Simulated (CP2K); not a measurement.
# Core excitations of acetylpyrazine, part 2 of 2

Wanted: line positions and strengths at the C K edge of acetylpyrazine.

CP2K 2026.2; core excitations of acetylpyrazine by linear-response TDDFT with core-valence separation.

So far. Step 2 (Relaxing the start structure): The optimisation converged. Bond lengths (Å): C1–C2 1.506, C2–O3 1.230, C2–C4 1.508, C4–C5 1.405, C4–N9 1.346, C5–N6 1.341, N6–C7 1.344, C7–C8 1.400, C8–N9 1.341, C–H 1.091 to 1.099.

## (4) GW2X correction, C K edge

Level of this step: core excitations by linear-response TDDFT with core-valence separation, all-electron GAPW, PBEh(45%), GW2X correction of the core level (CP2K).

Changed: GW2X switched on. The orbitals of the earlier run with this functional and basis are copied in, so most of the SCF is skipped.

File run.inp:

```
&GLOBAL
  PROJECT mol
  RUN_TYPE ENERGY
  PRINT_LEVEL LOW
  PREFERRED_DIAG_LIBRARY SCALAPACK
&END GLOBAL
&FORCE_EVAL
  &DFT
    BASIS_SET_FILE_NAME EMSL_BASIS_SETS
    POTENTIAL_FILE_NAME POTENTIAL
    AUTO_BASIS RI_XAS MEDIUM
    CHARGE 0
    &MGRID
      CUTOFF 300
      REL_CUTOFF 50
      NGRIDS 5
    &END MGRID
    &QS
      METHOD GAPW
    &END QS
    &POISSON
      PERIODIC NONE
      PSOLVER WAVELET
    &END POISSON
    &SCF
      SCF_GUESS RESTART
      EPS_SCF 1.0E-07
      MAX_SCF 60
    &END SCF
    &XC
      &XC_FUNCTIONAL
        &HYB_GGA_XC_PBEH
          _BETA 0.45
        &END HYB_GGA_XC_PBEH
      &END XC_FUNCTIONAL
      &HF
        FRACTION 0.45
        &MEMORY
          MAX_MEMORY 4800
        &END MEMORY
      &END HF
    &END XC
    &XAS_TDP
      &DONOR_STATES
        DEFINE_EXCITED BY_INDEX
        ATOM_LIST 1 2 4 5 7 8
        STATE_TYPES 1s 1s 1s 1s 1s 1s
        N_SEARCH 9
        LOCALIZE
      &END DONOR_STATES
      TAMM_DANCOFF T
      N_EXCITED 30
      GRID C 150 200
      &KERNEL
        RI_REGION 3
        &XC_FUNCTIONAL
          &HYB_GGA_XC_PBEH
            _BETA 0.45
          &END HYB_GGA_XC_PBEH
        &END XC_FUNCTIONAL
        &EXACT_EXCHANGE
          FRACTION 0.45
        &END EXACT_EXCHANGE
      &END KERNEL
      &GW2X
      &END GW2X
    &END XAS_TDP
    &LOCALIZE
    &END LOCALIZE
  &END DFT
  &SUBSYS
    &CELL
      ABC 15 15 15
      PERIODIC NONE
    &END CELL
    &TOPOLOGY
      &CENTER_COORDINATES
      &END CENTER_COORDINATES
    &END TOPOLOGY
    &COORD
      C    -2.231975    1.084041   -0.442042
      C    -1.554112   -0.260508   -0.469493
      O    -2.134477   -1.287755   -0.817911
      C    -0.103356   -0.323816   -0.061759
      C     0.590203   -1.545192   -0.093919
      N     1.888175   -1.639783    0.231285
      C     2.486045   -0.491824    0.593072
      C     1.796807    0.725526    0.640031
      N     0.499765    0.819548    0.314492
      H    -2.170053    1.527039    0.561736
      H    -1.708947    1.783436   -1.109719
      H    -3.274961    0.967645   -0.750282
      H     0.070561   -2.456491   -0.392430
      H     3.545572   -0.547798    0.852984
      H     2.300754    1.645930    0.943955
    &END COORD
    &KIND C
      BASIS_SET aug-cc-pVDZ
      POTENTIAL ALL
    &END KIND
    &KIND O
      BASIS_SET aug-cc-pVDZ
      POTENTIAL ALL
    &END KIND
    &KIND N
      BASIS_SET aug-cc-pVDZ
      POTENTIAL ALL
    &END KIND
    &KIND H
      BASIS_SET aug-cc-pVDZ
      POTENTIAL ALL
    &END KIND
  &END SUBSYS
&END FORCE_EVAL
```

Run with:

```sh
OMP_NUM_THREADS=2 cp2k.psmp -i run.inp -o run.out
```

Numbers of over 12 decimals in the logs are rounded to 6 here.

The program printed:

```text
 [... SCF ...]
 Total energy:                                              -416.562198
 [...]
  # Start of calculations for donor state of type 1s for atom   5 of kind C
    The following localized MO(s) have been associated with the donor state(s)
    based on the overlap with the components of a minimal STO basis:
                                             Spin   MO index     overlap(sum)
                                                1          8          0.98622
    The next best overlap for spin 1 is 0.00000 for MO with index    1
    Mulliken population analysis retricted to the associated MO(s) yields:
                                                  Spin  MO index     charge
                                                     1         8      0.985
    - GW2X correction for donor MO with spin  1 and MO index    8:
                             iteration                convergence (eV)
                                     1                       11.165873
                                     2                        2.173862
                                     3                        0.031154
                                     4                        0.000006
      Final GW2X shift for this donor MO (eV):   5.732293
    Calculations done:
    First singlet XAS excitation energy (eV):                287.028193
    Ionization potentials for XPS (GW2X):                    293.426873
  # Start of calculations for donor state of type 1s for atom   8 of kind C
    The following localized MO(s) have been associated with the donor state(s)
    based on the overlap with the components of a minimal STO basis:
                                             Spin   MO index     overlap(sum)
                                                1          7          0.99191
    The next best overlap for spin 1 is 0.00000 for MO with index    1
    Mulliken population analysis retricted to the associated MO(s) yields:
                                                  Spin  MO index     charge
                                                     1         7      0.992
    - GW2X correction for donor MO with spin  1 and MO index    7:
                             iteration                convergence (eV)
[...]
Final GW2X shift for this donor MO (eV):   5.663410
    Calculations done:
    First singlet XAS excitation energy (eV):                287.315866
    Ionization potentials for XPS (GW2X):                    293.398284
  # Computing the RI 3-center Exchange integrals for batch    2(/   3) of 2 atoms of kind: C
  # Start of calculations for donor state of type 1s for atom   4 of kind C
    The following localized MO(s) have been associated with the donor state(s)
    based on the overlap with the components of a minimal STO basis:
                                             Spin   MO index     overlap(sum)
[...]
The following localized MO(s) have been associated with the donor state(s)
    based on the overlap with the components of a minimal STO basis:
                                             Spin   MO index     overlap(sum)
[...]
The next best overlap for spin 1 is 0.00000 for MO with index    1
    Mulliken population analysis retricted to the associated MO(s) yields:
                                                  Spin  MO index     charge
[...]
- GW2X correction for donor MO with spin  1 and MO index    5:
                             iteration                convergence (eV)
[...]
Final GW2X shift for this donor MO (eV):   5.666717
    Calculations done:
    First singlet XAS excitation energy (eV):                287.016958
    Ionization potentials for XPS (GW2X):                    293.459697
  # Computing the RI 3-center Exchange integrals for batch    3(/   3) of 2 atoms of kind: C
  # Start of calculations for donor state of type 1s for atom   1 of kind C
    The following localized MO(s) have been associated with the donor state(s)
    based on the overlap with the components of a minimal STO basis:
                                             Spin   MO index     overlap(sum)
[...]
The next best overlap for spin 1 is 0.00000 for MO with index    1
    Mulliken population analysis retricted to the associated MO(s) yields:
                                                  Spin  MO index     charge
[...]
- GW2X correction for donor MO with spin  1 and MO index    9:
                             iteration                convergence (eV)
[...]
Final GW2X shift for this donor MO (eV):   6.405303
    Calculations done:
    First singlet XAS excitation energy (eV):                288.195354
    Ionization potentials for XPS (GW2X):                    292.498734
  # Start of calculations for donor state of type 1s for atom   2 of kind C
    The following localized MO(s) have been associated with the donor state(s)
    based on the overlap with the components of a minimal STO basis:
                                             Spin   MO index     overlap(sum)
                                                1          4          0.99149
    The next best overlap for spin 1 is 0.00000 for MO with index    1
    Mulliken population analysis retricted to the associated MO(s) yields:
                                                  Spin  MO index     charge
                                                     1         4      0.991
    - GW2X correction for donor MO with spin  1 and MO index    4:
                             iteration                convergence (eV)
[...]
3                        0.011796
                                     4                        0.000001
      Final GW2X shift for this donor MO (eV):   6.372088
    Calculations done:
    First singlet XAS excitation energy (eV):                288.055888
    Ionization potentials for XPS (GW2X):                    295.311515
  !===========================================================================!
  !     End of TDDFPT driven X-rays absorption spectroscopy calculations      !
  !===========================================================================!
 ENERGY| Total FORCE_EVAL ( QS ) energy [hartree]           -414.483233
```

Elapsed: 85 s, on 2 threads of Intel Xeon 6975P-C (Granite Rapids), shared host; peak memory 4.3 GiB; 2.5 min of CPU time.

The closing ENERGY line (-414.483 Ha) differs from the SCF total energy (-416.562 Ha); it is printed after the GW2X step and isn't used here.

Against PBEh(45%) in aug-cc-pVDZ, the leading lines move by +6.41 eV (C1, to 290.91), +6.38 eV (C2, to 288.06), +5.33 eV (C4, to 286.73), +5.73 eV (C5, to 287.03), +5.67 eV (C7, to 287.02) and +5.67 eV (C8, to 287.32).

```csv
atom,GW2X shift (eV),core ionisation energy (eV),leading line (eV),term value (eV)
C1,6.41,292.50,290.91,1.59
C2,6.37,295.31,288.06,7.25
C4,5.32,293.10,286.73,6.37
C5,5.73,293.43,287.03,6.40
C7,5.67,293.46,287.02,6.44
C8,5.66,293.40,287.32,6.08
```

## (5) Another basis, C K edge

Changed: basis from aug-cc-pVDZ to pc-1.

File run.inp:

```
&GLOBAL
  PROJECT mol
  RUN_TYPE ENERGY
  PRINT_LEVEL LOW
  PREFERRED_DIAG_LIBRARY SCALAPACK
&END GLOBAL
&FORCE_EVAL
  &DFT
    BASIS_SET_FILE_NAME EMSL_BASIS_SETS
    POTENTIAL_FILE_NAME POTENTIAL
    AUTO_BASIS RI_XAS MEDIUM
    CHARGE 0
    &MGRID
      CUTOFF 300
      REL_CUTOFF 50
      NGRIDS 5
    &END MGRID
    &QS
      METHOD GAPW
    &END QS
    &POISSON
      PERIODIC NONE
      PSOLVER WAVELET
    &END POISSON
    &SCF
      SCF_GUESS ATOMIC
      EPS_SCF 1.0E-07
      MAX_SCF 60
    &END SCF
    &XC
      &XC_FUNCTIONAL
        &HYB_GGA_XC_PBEH
          _BETA 0.45
        &END HYB_GGA_XC_PBEH
      &END XC_FUNCTIONAL
      &HF
        FRACTION 0.45
        &MEMORY
          MAX_MEMORY 4800
        &END MEMORY
      &END HF
    &END XC
    &XAS_TDP
      &DONOR_STATES
        DEFINE_EXCITED BY_INDEX
        ATOM_LIST 1 2 4 5 7 8
        STATE_TYPES 1s 1s 1s 1s 1s 1s
        N_SEARCH 9
        LOCALIZE
      &END DONOR_STATES
      TAMM_DANCOFF T
      N_EXCITED 30
      GRID C 150 200
      &KERNEL
        RI_REGION 3
        &XC_FUNCTIONAL
          &HYB_GGA_XC_PBEH
            _BETA 0.45
          &END HYB_GGA_XC_PBEH
        &END XC_FUNCTIONAL
        &EXACT_EXCHANGE
          FRACTION 0.45
        &END EXACT_EXCHANGE
      &END KERNEL
    &END XAS_TDP
    &LOCALIZE
    &END LOCALIZE
  &END DFT
  &SUBSYS
    &CELL
      ABC 15 15 15
      PERIODIC NONE
    &END CELL
    &TOPOLOGY
      &CENTER_COORDINATES
      &END CENTER_COORDINATES
    &END TOPOLOGY
    &COORD
      C    -2.231975    1.084041   -0.442042
      C    -1.554112   -0.260508   -0.469493
      O    -2.134477   -1.287755   -0.817911
      C    -0.103356   -0.323816   -0.061759
      C     0.590203   -1.545192   -0.093919
      N     1.888175   -1.639783    0.231285
      C     2.486045   -0.491824    0.593072
      C     1.796807    0.725526    0.640031
      N     0.499765    0.819548    0.314492
      H    -2.170053    1.527039    0.561736
      H    -1.708947    1.783436   -1.109719
      H    -3.274961    0.967645   -0.750282
      H     0.070561   -2.456491   -0.392430
      H     3.545572   -0.547798    0.852984
      H     2.300754    1.645930    0.943955
    &END COORD
    &KIND C
      BASIS_SET pc-1
      POTENTIAL ALL
    &END KIND
    &KIND O
      BASIS_SET pc-1
      POTENTIAL ALL
    &END KIND
    &KIND N
      BASIS_SET pc-1
      POTENTIAL ALL
    &END KIND
    &KIND H
      BASIS_SET pc-1
      POTENTIAL ALL
    &END KIND
  &END SUBSYS
&END FORCE_EVAL
```

The program printed:

```text
 [... SCF ...]
 Total energy:                                              -416.413895
 [...]
  # Start of calculations for donor state of type 1s for atom   5 of kind C
    The following localized MO(s) have been associated with the donor state(s)
    based on the overlap with the components of a minimal STO basis:
                                             Spin   MO index     overlap(sum)
                                                1          8          0.99839
[...]
Mulliken population analysis retricted to the associated MO(s) yields:
                                                  Spin  MO index     charge
                                                     1         4      0.998
    Calculations done:
    First singlet XAS excitation energy (eV):                281.360693
  !===========================================================================!
  !     End of TDDFPT driven X-rays absorption spectroscopy calculations      !
  !===========================================================================!
 ENERGY| Total FORCE_EVAL ( QS ) energy [hartree]           -416.413895
```

Run time: 1.7 min. Hardware: 2 threads; peak memory 1.9 GiB; 2.7 min of CPU time.

Against PBEh(45%) in aug-cc-pVDZ, the leading lines move by -0.32 eV (C2, to 281.36), -0.35 eV (C4, to 281.05), -0.34 eV (C5, to 280.96), -0.35 eV (C7, to 281.00) and -0.33 eV (C8, to 281.32); the strength of C2's goes from 0.0622 to 0.0666. For C1 the rule picks another line of the list in the two runs, so no shift is given.

```csv
atom,energy (eV),states,"strength, one atom"
C1 (bonded to C and 3 H),284.26,1,0.0093
,284.61,1,0.0119
,285.20,1,0.0375
,285.59,1,0.0348
C2 (bonded to 2 C and O),281.36,1,0.0666
,285.29,1,0.0044
,286.15,1,0.0097
,289.39,1,0.0173
C4 (bonded to 2 C and N),281.05,1,0.0433
,284.95,1,0.0181
,287.55,1,0.0112
,288.13,1,0.0112
"C5 (bonded to C, N and H)",280.96,1,0.0605
,286.71,1,0.0254
,288.06,1,0.0035
,288.49,1,0.0101
"C7 (bonded to C, N and H)",281.00,1,0.0557
,283.12,1,0.0020
,286.01,1,0.0188
,286.02,1,0.0139
"C8 (bonded to C, N and H)",281.32,1,0.0555
,282.63,1,0.0027
,285.93,1,0.0253
,286.09,1,0.0055
```

## (6) Full TDDFT, C K edge

Changed: the Tamm–Dancoff approximation dropped. The orbitals of the earlier run with this functional and basis are copied in, so most of the SCF is skipped.

File run.inp:

```
&GLOBAL
  PROJECT mol
  RUN_TYPE ENERGY
  PRINT_LEVEL LOW
  PREFERRED_DIAG_LIBRARY SCALAPACK
&END GLOBAL
&FORCE_EVAL
  &DFT
    BASIS_SET_FILE_NAME EMSL_BASIS_SETS
    POTENTIAL_FILE_NAME POTENTIAL
    AUTO_BASIS RI_XAS MEDIUM
    CHARGE 0
    &MGRID
      CUTOFF 300
      REL_CUTOFF 50
      NGRIDS 5
    &END MGRID
    &QS
      METHOD GAPW
    &END QS
    &POISSON
      PERIODIC NONE
      PSOLVER WAVELET
    &END POISSON
    &SCF
      SCF_GUESS RESTART
      EPS_SCF 1.0E-07
      MAX_SCF 60
    &END SCF
    &XC
      &XC_FUNCTIONAL
        &HYB_GGA_XC_PBEH
          _BETA 0.45
        &END HYB_GGA_XC_PBEH
      &END XC_FUNCTIONAL
      &HF
        FRACTION 0.45
        &MEMORY
          MAX_MEMORY 4800
        &END MEMORY
      &END HF
    &END XC
    &XAS_TDP
      &DONOR_STATES
        DEFINE_EXCITED BY_INDEX
        ATOM_LIST 1 2 4 5 7 8
        STATE_TYPES 1s 1s 1s 1s 1s 1s
        N_SEARCH 9
        LOCALIZE
      &END DONOR_STATES
      TAMM_DANCOFF F
      N_EXCITED 30
      GRID C 150 200
      &KERNEL
        RI_REGION 3
        &XC_FUNCTIONAL
          &HYB_GGA_XC_PBEH
            _BETA 0.45
          &END HYB_GGA_XC_PBEH
        &END XC_FUNCTIONAL
        &EXACT_EXCHANGE
          FRACTION 0.45
        &END EXACT_EXCHANGE
      &END KERNEL
    &END XAS_TDP
    &LOCALIZE
    &END LOCALIZE
  &END DFT
  &SUBSYS
    &CELL
      ABC 15 15 15
      PERIODIC NONE
    &END CELL
    &TOPOLOGY
      &CENTER_COORDINATES
      &END CENTER_COORDINATES
    &END TOPOLOGY
    &COORD
      C    -2.231975    1.084041   -0.442042
      C    -1.554112   -0.260508   -0.469493
      O    -2.134477   -1.287755   -0.817911
      C    -0.103356   -0.323816   -0.061759
      C     0.590203   -1.545192   -0.093919
      N     1.888175   -1.639783    0.231285
      C     2.486045   -0.491824    0.593072
      C     1.796807    0.725526    0.640031
      N     0.499765    0.819548    0.314492
      H    -2.170053    1.527039    0.561736
      H    -1.708947    1.783436   -1.109719
      H    -3.274961    0.967645   -0.750282
      H     0.070561   -2.456491   -0.392430
      H     3.545572   -0.547798    0.852984
      H     2.300754    1.645930    0.943955
    &END COORD
    &KIND C
      BASIS_SET aug-cc-pVDZ
      POTENTIAL ALL
    &END KIND
    &KIND O
      BASIS_SET aug-cc-pVDZ
      POTENTIAL ALL
    &END KIND
    &KIND N
      BASIS_SET aug-cc-pVDZ
      POTENTIAL ALL
    &END KIND
    &KIND H
      BASIS_SET aug-cc-pVDZ
      POTENTIAL ALL
    &END KIND
  &END SUBSYS
&END FORCE_EVAL
```

The program printed:

```text
 [... SCF ...]
 Total energy:                                              -416.562198
 [...]
  # Start of calculations for donor state of type 1s for atom   5 of kind C
    The following localized MO(s) have been associated with the donor state(s)
    based on the overlap with the components of a minimal STO basis:
                                             Spin   MO index     overlap(sum)
                                                1          8          0.98622
[...]
Mulliken population analysis retricted to the associated MO(s) yields:
                                                  Spin  MO index     charge
                                                     1         4      0.991
    Calculations done:
    First singlet XAS excitation energy (eV):                281.682599
  !===========================================================================!
  !     End of TDDFPT driven X-rays absorption spectroscopy calculations      !
  !===========================================================================!
 ENERGY| Total FORCE_EVAL ( QS ) energy [hartree]           -416.562198
```

It took 73 s on 2 threads; peak memory 3.9 GiB.

Against PBEh(45%) in aug-cc-pVDZ, the leading lines stay where they were.

## (7) The C K edge level by level

```csv
level,exact exchange (%),C1 (eV),C2 (eV),C4 (eV),C5 (eV),C7 (eV),C8 (eV)
PBEh(45%),45,284.50*,281.68,281.40,281.30,281.35,281.65
PBEh(45%) + GW2X,45,290.91*,288.06,286.73,287.03,287.02,287.32
```

Leading lines; a star marks one with a weaker line over the strength cut below it.

## (8) Results

```json
{
  "C 1s ionisation energy, PBEh(45%) + GW2X": "C1 292.50, C2 295.31, C4 293.10, C5 293.43, C7 293.46 and C8 293.40 eV",
  "C K edge, leading lines, PBEh(45%) + GW2X": "C1 290.91 eV, C2 288.06 eV, C4 286.73 eV, C5 287.03 eV, C7 287.02 eV and C8 287.32 eV"
}
```

**Reading.** At PBEh(45%) + GW2X the leading lines run from C4 (bonded to 2 C and N) to C1 (bonded to C and 3 H) over 4.18 eV. Not shown: BHandHLYP + GW2X at the C K edge and BHandHLYP at the C K edge, which gave a spurious low root or one that runs against the share of exact exchange. Lines are vertical, at one geometry, with no vibrational structure. GW2X ionisation energies and lines can be off by 1 to 2 eV either way, and a good line position may hide errors that cancel. These values hold no scalar relativity, about 0.1 eV for C 1s. Rydberg lines, and the discretised continuum above threshold, depend on the basis and the box.

[Banner, clock and machine lines of the logs are left out without a mark of their own.]

[Logs are printed without paths, hosts, clocks, repeated set-up lines and the standing remarks that a program may print on its own settings, such as how far it seeks lower states.]

[Hosts, paths, dates, database ids (printed as entryN), source tags and the programs' standing remarks are cut or masked in the printed files.]
